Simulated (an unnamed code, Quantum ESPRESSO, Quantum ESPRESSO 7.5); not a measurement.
## Evanescent states of ZrO2, fluorite type, lattice constant set to 5.143 Å

Wanted: the complex band structure of ZrO2, fluorite type, lattice constant set to 5.143 Å, as for a tunnel barrier.

Program: Quantum ESPRESSO 7.5. Level of theory: plane-wave DFT, LDA, GBRV ultrasoft pseudopotentials (cross-check by the unnamed code with PAW datasets). Results are calculated unless marked as measured.

Report form: the programs' logs are mostly left out.

**1. The starting structure**

The structure is cubic, space group Fm-3m (No. 225). The conventional cell has a = 5.143 Å, b = 5.143 Å, c = 5.143 Å, α = 90.00°, β = 90.00°, γ = 90.00°. Nearest to Zr lie 8 O at 2.23 Å. Nearest to O lie 4 Zr at 2.23 Å. Farther neighbours and most contacts between anions are not listed.

**2. Self-consistent run**

pwcond needs a cell whose third axis lies along the current and stands perpendicular to the other two.

Input file scf.in:

```
&control
  prefix = 'scf'
  outdir = './out'
  pseudo_dir = './pseudo'
  calculation = 'scf'
  tprnfor = .true.
/
&system
  ibrav = 0
  nat = 6
  ntyp = 2
  ecutwfc = 40
  ecutrho = 200
  occupations = 'fixed'
  nbnd = 28
/
&electrons
  conv_thr = 1e-09
  mixing_beta = 0.6
  electron_maxstep = 120
/
ATOMIC_SPECIES
  Zr  91.2240  zr_lda_v1.uspp.F.UPF
  O   15.9990  o_lda_v1.2.uspp.F.UPF
CELL_PARAMETERS angstrom
  3.63665017564241 0.00000000000000 0.00000000000000
  0.00000000000000 3.63665017564241 0.00000000000000
  0.00000000000000 0.00000000000000 5.14300000000000
ATOMIC_POSITIONS crystal
  Zr  0.000000000000 0.000000000000 0.000000000000
  O   0.500000000000 0.000000000000 0.250000000000
  O   0.000000000000 0.500000000000 0.250000000000
  Zr  0.500000000000 0.500000000000 0.500000000000
  O   0.500000000000 0.000000000000 0.750000000000
  O   0.000000000000 0.500000000000 0.750000000000
K_POINTS automatic
  6 6 6 0 0 0
```

Started as:

```bash
$ OMP_NUM_THREADS=1 mpirun -n 2 pw.x -nk 2 -in scf.in > scf.out
```

Numbers from this step:

| Item | Value |
| --- | --- |
| free energy | -4472.2085 eV |
| valence top, on the run's zero | 11.38 eV |
| conduction bottom, on the run's zero | 14.55 eV |
| gap by band count | 3.169 eV |

Routines nest. By routine:

```tsv
routine	calls
PWSCF	1
electrons	1
c_bands	16
cegterg	320
h_psi	1309
fftw	59380
vloc_psi	1309
sum_band	16
calbec	1709
init_run	1
h_psi:calbec	1309
add_vuspsi	1309
s_psi	1309
cdiaghg	1289
```

The run needed 16 iterations to bring the estimated error under 1e-09 Ry.

**3. Complex bands with pwcond.x**

ikind = 0 solves one period of the crystal for all kz, real and complex, at each energy and k across. ewind and epsproj trim the two-dimensional plane-wave basis; nz1 sets the subslabs.

Input file cbs.in:

```
&inputcond
  outdir = './out'
  prefixl = 'scf'
  band_file = 'cbs'
  ikind = 0
  ewind = 4.0
  epsproj = 1e-05
  nz1 = 7
  energy0 = 7.44
  denergy = -0.24
/
4
  0.00000000 0.00000000 1.00000000
  0.50000000 0.00000000 1.00000000
  0.50000000 0.50000000 1.00000000
  0.25000000 0.00000000 1.00000000
40
```

Started as:

```bash
$ OMP_NUM_THREADS=1 mpirun -n 2 pwcond.x -in cbs.in > cbs.out
```

Numbers from this step:

```
peak of the smallest κ at the zone centre : 0.262 Å⁻¹
energy of the peak at the zone centre     : 1.68 eV
peak of the smallest κ at (1/2, 0)        : 0.466 Å⁻¹
peak of the smallest κ at (1/2, 1/2)      : 0.524 Å⁻¹
peak of the smallest κ at (1/4, 0)        : 0.321 Å⁻¹
```

K across = (0, 0) in the cell's reciprocal vectors; values within 0.0025 1/Å of each other count once, columns are sorted by size at each energy, a dash where no further value was kept. The Im kz of the slowest decaying states by energy, zero at the highest filled level of the SCF mesh:

```tsv
energy (eV)	decay 1 (Å⁻¹)	decay 2 (Å⁻¹)	decay 3 (Å⁻¹)
-1.92	0.205	0.825	1.01
-1.44	0.732	0.984	1.13
-0.96	0.585	0.95	1.08
-0.48	0.057	0.112	0.914
-0.24	0.129	0.374	0.895
0.00	0.015	0.169	0.464
0.24	0.13	0.198	0.521
0.72	0.213	0.235	0.595
1.20	0.256	0.261	0.642
1.68	0.262	0.292	0.673
2.16	0.251	0.311	0.621
2.64	0.213	0.32	0.518
2.88	0.171	0.321	0.389
3.36	0.271	0.317	0.564
3.84	0.303	0.488	0.705
4.32	0.278	0.289	0.422
4.80	0.235	0.313	0.361
5.28	0.16	0.296	0.438
5.76	0.205	0.463	0.56
6.00	0.131	0.47	0.586
6.48	0.478	0.517	0.642
6.96	0.361	0.479	0.676
7.44	0.479	0.643	0.7
```

K across = (0, 0) in the cell's reciprocal vectors. Table of Re kz of states that move upwards by energy, zero at the highest filled level of the SCF mesh:

```tsv
energy (eV)	channel 1 (Å⁻¹)	channel 2 (Å⁻¹)	channel 3 (Å⁻¹)	channel 4 (Å⁻¹)
-1.92	-0.446	-0.337	-	-
-1.44	-0.370	-0.259	0.0692	0.0692
-1.20	-0.330	-0.217	0.220	0.220
-0.72	-0.244	-0.109	0.481	0.481
-0.48	-0.195	-	-	-
0.00	-	-	-	-
0.24	-	-	-	-
0.72	-	-	-	-
0.96	-	-	-	-
1.44	-	-	-	-
1.92	-	-	-	-
2.16	-	-	-	-
2.64	-	-	-	-
2.88	-	-	-	-
3.36	0.172	0.329	-	-
3.60	0.147	0.292	0.507	-
4.08	-0.429	-	-	-
4.56	-	-	-	-
4.80	-	-	-	-
5.28	-	-	-	-
5.52	-	-	-	-
6.00	0.193	-	-	-
6.24	0.102	0.253	-	-
6.72	0.274	0.359	-	-
6.96	0.337	0.410	-	-
7.44	0.451	0.515	0.522	0.522
```

K across = (1/2, 0) in the cell's reciprocal vectors; values within 0.0025 1/Å of each other count once, columns are sorted by size at each energy, a dash where no further value was kept. The Im kz of the slowest decaying states by energy, zero at the highest filled level of the SCF mesh:

```tsv
energy (eV)	decay 1 (Å⁻¹)	decay 2 (Å⁻¹)	decay 3 (Å⁻¹)
-1.92	0.112	0.132	1.17
-1.68	0.06	0.291	1.15
-1.20	0.266	0.45	1.11
-0.96	0.32	0.5	1.09
-0.72	0.36	0.54	1.07
-0.24	0.252	0.413	0.598
0.00	0.315	0.431	0.619
0.24	0.362	0.445	0.634
0.72	0.43	0.462	0.652
0.96	0.457	0.465	0.655
1.20	0.466	0.479	0.655
1.68	0.457	0.512	0.646
1.92	0.448	0.522	0.639
2.16	0.436	0.526	0.632
2.64	0.397	0.501	0.631
2.88	0.368	0.467	0.637
3.36	0.278	0.329	0.616
3.60	0.055	0.195	0.545
3.84	0.293	0.361	0.683
4.32	0.431	0.713	1.45
4.56	0.15	0.429	0.729
4.80	0.259	0.415	0.745
5.28	0.355	0.367	0.773
5.52	0.303	0.4	0.786
5.76	0.206	0.425	0.797
6.24	0.327	0.457	0.815
6.48	0.028	0.351	0.464
6.72	0.362	0.465	0.827
7.20	0.362	0.441	0.832
7.44	0.357	0.408	0.832
```

K across = (1/2, 1/2) in the cell's reciprocal vectors; values within 0.0025 1/Å of each other count once, columns are sorted by size at each energy, a dash where no further value was kept. Im kz of the slowest decaying states against energy, zero at the highest filled level of the SCF mesh:

```tsv
energy (eV)	decay 1 (Å⁻¹)	decay 2 (Å⁻¹)	decay 3 (Å⁻¹)
-1.92	0.395	0.633	0.638
-1.68	0.422	0.467	0.476
-1.44	0.11	0.444	1.46
-1.20	0.291	0.305	0.313
-0.96	0.388	0.403	0.479
-0.72	0.411	0.458	0.493
-0.48	0.36	0.365	0.503
-0.24	0.185	0.205	0.512
0.00	0.518	0.602	1.31
0.24	0.378	0.388	0.522
0.72	0.524	0.581	0.585
0.96	0.522	0.637	0.64
1.20	0.517	0.68	0.746
1.44	0.51	0.713	0.716
1.68	0.499	0.74	-
1.92	0.486	0.761	0.806
2.16	0.468	0.779	0.823
2.40	0.445	0.792	0.839
2.64	0.414	0.803	0.854
2.88	0.374	0.81	0.867
3.12	0.316	0.815	0.868
3.36	0.224	0.818	-
3.60	0.765	0.818	0.9
3.84	0.702	0.816	0.909
4.08	0.624	0.812	0.916
4.32	0.046	0.506	0.805
4.56	0.287	0.796	0.87
4.80	0.439	0.784	0.822
5.28	0.55	0.693	0.752
5.52	0.301	0.583	0.73
5.76	0.607	0.703	0.918
6.00	0.626	0.669	0.935
6.24	0.624	0.641	0.934
6.48	0.564	0.653	0.931
6.72	0.47	0.662	0.927
6.96	0.268	0.274	0.669
7.20	0.176	0.188	0.674
7.44	0.257	0.449	0.453
```

K across = (1/4, 0) in the cell's reciprocal vectors; values within 0.0025 1/Å of each other count once, columns are sorted by size at each energy, a dash where no further value was kept. Table of Im kz of the slowest decaying states by energy, zero at the highest filled level of the SCF mesh:

```tsv
energy (eV)	decay 1 (Å⁻¹)	decay 2 (Å⁻¹)	decay 3 (Å⁻¹)
-1.92	0.38	0.394	0.68
-1.68	0.126	0.287	0.656
-1.20	0.059	0.675	1.36
-0.96	0.21	0.429	0.723
-0.72	0.308	0.516	0.751
-0.24	0.09	0.137	0.41
0.00	0.171	0.189	0.441
0.24	0.22	0.225	0.466
0.72	0.274	0.283	0.498
0.96	0.291	0.305	0.508
1.20	0.304	0.323	0.514
1.68	0.319	0.347	0.517
1.92	0.321	0.355	0.513
2.16	0.32	0.359	0.506
2.64	0.3	0.358	0.478
2.88	0.278	0.35	0.455
3.36	0.171	0.307	0.374
3.60	0.246	0.289	0.57
3.84	0.532	0.676	0.707
4.32	0.285	0.533	0.61
4.56	0.106	0.345	0.553
4.80	0.238	0.372	0.481
5.28	0.344	0.379	0.382
5.52	0.334	0.364	0.371
5.76	0.255	0.336	0.364
6.24	0.189	0.296	0.396
6.48	0.371	0.384	0.441
6.72	0.357	0.407	0.424
7.20	0.174	0.187	0.399
7.44	0.203	0.398	0.447
```

Routines nest. By routine:

```tsv
routine	calls
PWCOND	1
scatter_forw	160
compbs	160
compbs_2	160
local	4
init	1
poten	1
```

**4. Complex band structure, with nz1 = 1**

A sensitivity test on the input.

cbs.w.in is the input of step 3 with these lines changed:

```diff
@@ -3,3 +3,3 @@
   prefixl = 'scf'
-  band_file = 'cbs'
+  band_file = 'cbs.w'
   ikind = 0
@@ -7,3 +7,3 @@
   epsproj = 1e-05
-  nz1 = 7
+  nz1 = 1
   energy0 = 7.44
```

Started as:

```bash
$ OMP_NUM_THREADS=1 mpirun -n 2 pwcond.x -in cbs.w.in > cbs.w.out
```

The changed values were drawn from a wide range, not chosen for quality; the comparison shows what they did here together.

Beside the run it was changed from:

```tsv
quantity	this run	unchanged run	difference
peak of the smallest κ at the zone centre (Å⁻¹)	0.259	0.262	-0.0030
peak of the smallest κ at (1/2, 0) (Å⁻¹)	0.461	0.466	-0.0050
peak of the smallest κ at (1/2, 1/2) (Å⁻¹)	0.515	0.524	-0.0090
```

The physical values in this table move by up to 1.7 %.

**5. The same in the unnamed code**

A second code with its own PAW datasets, on the same atoms.

Level of this step: plane-wave DFT, LDA, unnamed-code PAW (unnamed code).

Input file input.yaml:

```yaml
crystal:
  lattice:
    - [3.6366501756, 0.0, 0.0]
    - [0.0, 3.6366501756, 0.0]
    - [0.0, 0.0, 5.143]
  atoms:
    - { symbol: Zr, position: [0.0, 0.0, 0.0] }
    - { symbol: O, position: [0.5, 0.0, 0.25] }
    - { symbol: O, position: [0.0, 0.5, 0.25] }
    - { symbol: Zr, position: [0.5, 0.5, 0.5] }
    - { symbol: O, position: [0.5, 0.0, 0.75] }
    - { symbol: O, position: [0.0, 0.5, 0.75] }
kpoints:
  mp_grid: { grid: [6, 6, 6] }
hamiltonian:
  xc: lda
scf:
  occupations: { method: fixed }
  convergence: { dr2_threshold: 1.0e-09 }
output:
  transmission:
    leads: [[0, 0]]
    kpoints: [[0, 0], [0.5, 0], [0.5, 0.5], [0.25, 0]]
    e_range: [-1.92, 7.44]
    de: 0.24
```

Started as:

```bash
$ dft run input.yaml --threads 2 --pin off --max-ram 4096MiB --backend cpu --events-out ev --progress --plain --runs-dir out
```

The job ended after 33 s (2 threads; peak memory 0.48 GiB).

This step gave:

| Property | Result |
| --- | --- |
| free energy | -10386.8581 eV |
| gap by band count | 3.163 eV |
| symmetry operations | 32 |
| slowest decay at the grid energy nearest mid-gap | 0.2615 Å⁻¹ |
| peak of the smallest κ at the zone centre | 0.2615 Å⁻¹ |
| peak of the smallest κ at (1/2, 0) | 0.4660 Å⁻¹ |
| peak of the smallest κ at (1/2, 1/2) | 0.5245 Å⁻¹ |
| peak of the smallest κ at (1/4, 0) | 0.3214 Å⁻¹ |
| valence top, on the run's zero | 11.29 eV |

K across = (0, 0) in the cell's reciprocal vectors; values within 0.0025 1/Å of each other count once, columns are sorted by size at each energy, a dash where no further value was kept. The Im kz of the slowest decaying states by energy, zero at the highest filled level of the SCF mesh:

```tsv
energy (eV)	decay 1 (Å⁻¹)	decay 2 (Å⁻¹)	decay 3 (Å⁻¹)
-1.92	0.204	0.825	1.02
-1.68	0.154	0.782	1.00
-1.20	0.668	0.968	1.11
-0.96	0.584	0.951	1.08
-0.72	0.446	0.933	1.06
-0.24	0.129	0.377	0.895
0.00	0.0170	0.169	0.465
0.24	0.130	0.198	0.522
0.72	0.213	0.235	0.596
0.96	0.240	0.247	0.622
1.20	0.256	0.261	0.643
1.68	0.262	0.291	0.673
1.92	0.259	0.302	0.660
2.16	0.251	0.310	0.622
2.64	0.212	0.320	0.516
2.88	0.170	0.321	0.385
3.36	0.271	0.316	0.563
3.60	0.311	0.524	0.708
3.84	0.302	0.487	0.705
4.32	0.276	0.290	0.420
4.56	0.154	0.257	0.350
4.80	0.233	0.318	0.360
5.28	0.155	0.294	0.439
5.52	0.0757	0.254	0.453
5.76	0.203	0.464	0.562
6.24	0.476	0.555	0.621
6.48	0.478	0.515	0.643
6.72	0.459	0.480	0.662
7.20	0.480	0.584	0.691
7.44	0.480	0.647	0.701
```

K across = (0, 0) in the cell's reciprocal vectors. Re kz of states that move upwards against energy, zero at the highest filled level of the SCF mesh:

```tsv
energy (eV)	channel 1 (Å⁻¹)	channel 2 (Å⁻¹)	channel 3 (Å⁻¹)	channel 4 (Å⁻¹)
-1.92	-0.446	-0.337	-	-
-1.44	-0.369	-0.259	0.0735	0.0735
-1.20	-0.330	-0.217	0.222	0.222
-0.72	-0.244	-0.109	0.484	0.484
-0.48	-0.195	-	-	-
0.00	-	-	-	-
0.24	-	-	-	-
0.72	-	-	-	-
0.96	-	-	-	-
1.44	-	-	-	-
1.92	-	-	-	-
2.16	-	-	-	-
2.64	-	-	-	-
2.88	-	-	-	-
3.36	0.174	0.335	-	-
3.60	0.149	0.295	0.511	-
4.08	-0.424	-	-	-
4.56	-	-	-	-
4.80	-	-	-	-
5.28	-	-	-	-
5.52	-	-	-	-
6.00	0.198	-	-	-
6.24	0.108	0.257	-	-
6.72	0.277	0.362	-	-
6.96	0.339	0.413	-	-
7.44	0.453	0.519	0.528	0.528
```

K across = (1/2, 0) in the cell's reciprocal vectors; values within 0.0025 1/Å of each other count once, columns are sorted by size at each energy, a dash where no further value was kept. Table of Im kz of the slowest decaying states by energy, zero at the highest filled level of the SCF mesh:

```tsv
energy (eV)	decay 1 (Å⁻¹)	decay 2 (Å⁻¹)	decay 3 (Å⁻¹)
-1.92	0.112	0.133	1.17
-1.68	0.0620	0.292	1.15
-1.20	0.267	0.450	1.11
-0.96	0.321	0.501	1.09
-0.72	0.360	0.541	1.07
-0.24	0.253	0.414	0.599
0.00	0.315	0.432	0.619
0.24	0.362	0.446	0.634
0.72	0.431	0.462	0.652
0.96	0.457	0.466	0.655
1.20	0.466	0.479	0.655
1.68	0.458	0.513	0.646
1.92	0.448	0.523	0.639
2.16	0.436	0.526	0.633
2.64	0.397	0.501	0.631
2.88	0.368	0.467	0.638
3.36	0.276	0.326	0.614
3.60	0.192	0.542	0.671
3.84	0.332	0.685	1.49
4.32	0.430	0.715	1.45
4.56	0.156	0.428	0.731
4.80	0.262	0.414	0.746
5.28	0.353	0.369	0.775
5.52	0.299	0.402	0.788
5.76	0.196	0.426	0.799
6.24	0.331	0.457	0.817
6.48	0.0314	0.353	0.464
6.72	0.363	0.465	0.828
7.20	0.364	0.440	0.834
7.44	0.358	0.405	0.833
```

K across = (1/2, 1/2) in the cell's reciprocal vectors; values within 0.0025 1/Å of each other count once, columns are sorted by size at each energy, a dash where no further value was kept. Im kz of the slowest decaying states against energy, zero at the highest filled level of the SCF mesh:

```tsv
energy (eV)	decay 1 (Å⁻¹)	decay 2 (Å⁻¹)	decay 3 (Å⁻¹)
-1.92	0.395	0.629	-
-1.44	0.111	0.445	1.46
-0.96	0.388	0.406	0.480
-0.48	0.356	0.504	0.515
-0.24	0.167	0.512	0.562
0.00	0.0578	0.519	0.603
0.24	0.397	0.523	0.638
0.72	0.524	0.589	0.698
1.20	0.517	0.685	0.747
1.68	0.500	0.744	0.789
2.16	0.468	0.782	0.824
2.64	0.414	0.806	0.855
2.88	0.373	0.813	0.868
3.36	0.222	0.818	0.891
3.84	0.700	0.818	0.910
4.32	0.0397	0.502	-
4.80	0.443	0.786	0.820
5.28	0.553	0.688	0.753
5.76	0.608	0.702	0.924
6.00	0.627	0.668	0.936
6.48	0.560	0.654	0.931
6.96	0.242	0.670	0.923
7.44	0.260	0.464	0.678
```

K across = (1/4, 0) in the cell's reciprocal vectors; values within 0.0025 1/Å of each other count once, columns are sorted by size at each energy, a dash where no further value was kept. The Im kz of the slowest decaying states by energy, zero at the highest filled level of the SCF mesh:

```tsv
energy (eV)	decay 1 (Å⁻¹)	decay 2 (Å⁻¹)	decay 3 (Å⁻¹)
-1.92	0.380	0.394	0.680
-1.68	0.124	0.287	0.656
-1.44	0.0724	0.611	1.38
-1.20	0.678	1.36	-
-0.96	0.211	0.429	0.725
-0.72	0.308	0.516	0.752
-0.48	0.368	0.567	0.771
-0.24	0.0910	0.137	0.410
0.00	0.171	0.189	0.442
0.24	0.220	0.225	0.466
0.72	0.274	0.283	0.498
0.96	0.291	0.305	0.508
1.20	0.304	0.323	0.515
1.44	0.313	0.337	0.517
1.68	0.319	0.347	0.517
1.92	0.321	0.355	0.513
2.16	0.320	0.359	0.506
2.40	0.313	0.360	0.495
2.64	0.300	0.357	0.478
2.88	0.278	0.349	0.455
3.12	0.240	0.334	0.422
3.36	0.168	0.306	0.373
3.60	0.244	0.286	0.569
3.84	0.530	0.677	0.705
4.08	0.0993	0.450	0.510
4.32	0.288	0.530	0.613
4.56	0.115	0.346	0.559
4.80	0.241	0.372	0.484
5.28	0.345	0.379	0.382
5.52	0.333	0.364	0.372
5.76	0.248	0.335	0.354
6.00	0.269	0.283	0.397
6.24	0.183	0.304	0.396
6.48	0.374	0.384	0.441
6.72	0.355	0.409	0.424
6.96	0.103	0.298	0.409
7.20	0.162	0.188	0.399
7.44	0.202	0.399	0.448
```

**6. The arithmetic**

T falls as exp(−2κd). With κ = 0.261 1/Å, 10 Å of barrier pass exp(−2 × 0.261 × 10) = 0.0054 of that channel, interfaces aside.

**7. Outcome**

```json
{"gap on the SCF mesh": "3.17 eV", "smallest κ at mid-gap among the four k points, at the zone centre": "0.261 Å⁻¹", "peak of the smallest κ in the stop band at the zone centre": "0.262 Å⁻¹", "peak of the smallest κ in the stop band at (1/2, 0)": "0.466 Å⁻¹", "peak of the smallest κ in the stop band at (1/2, 1/2)": "0.524 Å⁻¹", "peak of the smallest κ in the stop band at (1/4, 0)": "0.321 Å⁻¹", "energy of the peak at the zone centre, over the highest filled level": "1.68 eV", "peak at the zone centre by the unnamed code": "0.262 Å⁻¹"}
```

In words: With a gap of 3.17 eV on the mesh, the smallest κ at mid-gap among the four k points, at the zone centre is 0.261 Å⁻¹ (LDA, GBRV ultrasoft). For a barrier with the Fermi level at mid-gap the slowest state found, at the zone centre, loses a factor of ten in probability every 4.4 Å or so. Stop bands away from the zone centre are mostly wider than the gap, so their peaks can lie above the conduction bottom. At the zone centre pwcond's peak is 0.262 and the unnamed code's 0.262 1/Å, 0 % apart. The cell is the a/√2 one, turned by 45°, with two primitive cells, so X along [001] folds onto kz = 0. A semilocal gap is too small, often by a third to a half and by more in narrow-gap crystals, so real barriers decay faster. Spin-orbit coupling is left out; depending on the atoms that carry the levels of interest, it can split and shift them by tens to hundreds of meV.

[Logs are printed without paths, hosts, clocks, repeated set-up lines and the standing remarks that a program may print on its own settings, such as how far it seeks lower states.]

[Hosts, paths, dates, database ids (printed as entryN), source tags and the programs' standing remarks are cut or masked in the printed files.]

[Maps of the electrostatic potential energy from the unnamed code leave out the sawtooth potential of an applied field or a dipole correction, so their vacuum need not be flat; planar profiles and work functions include it.]
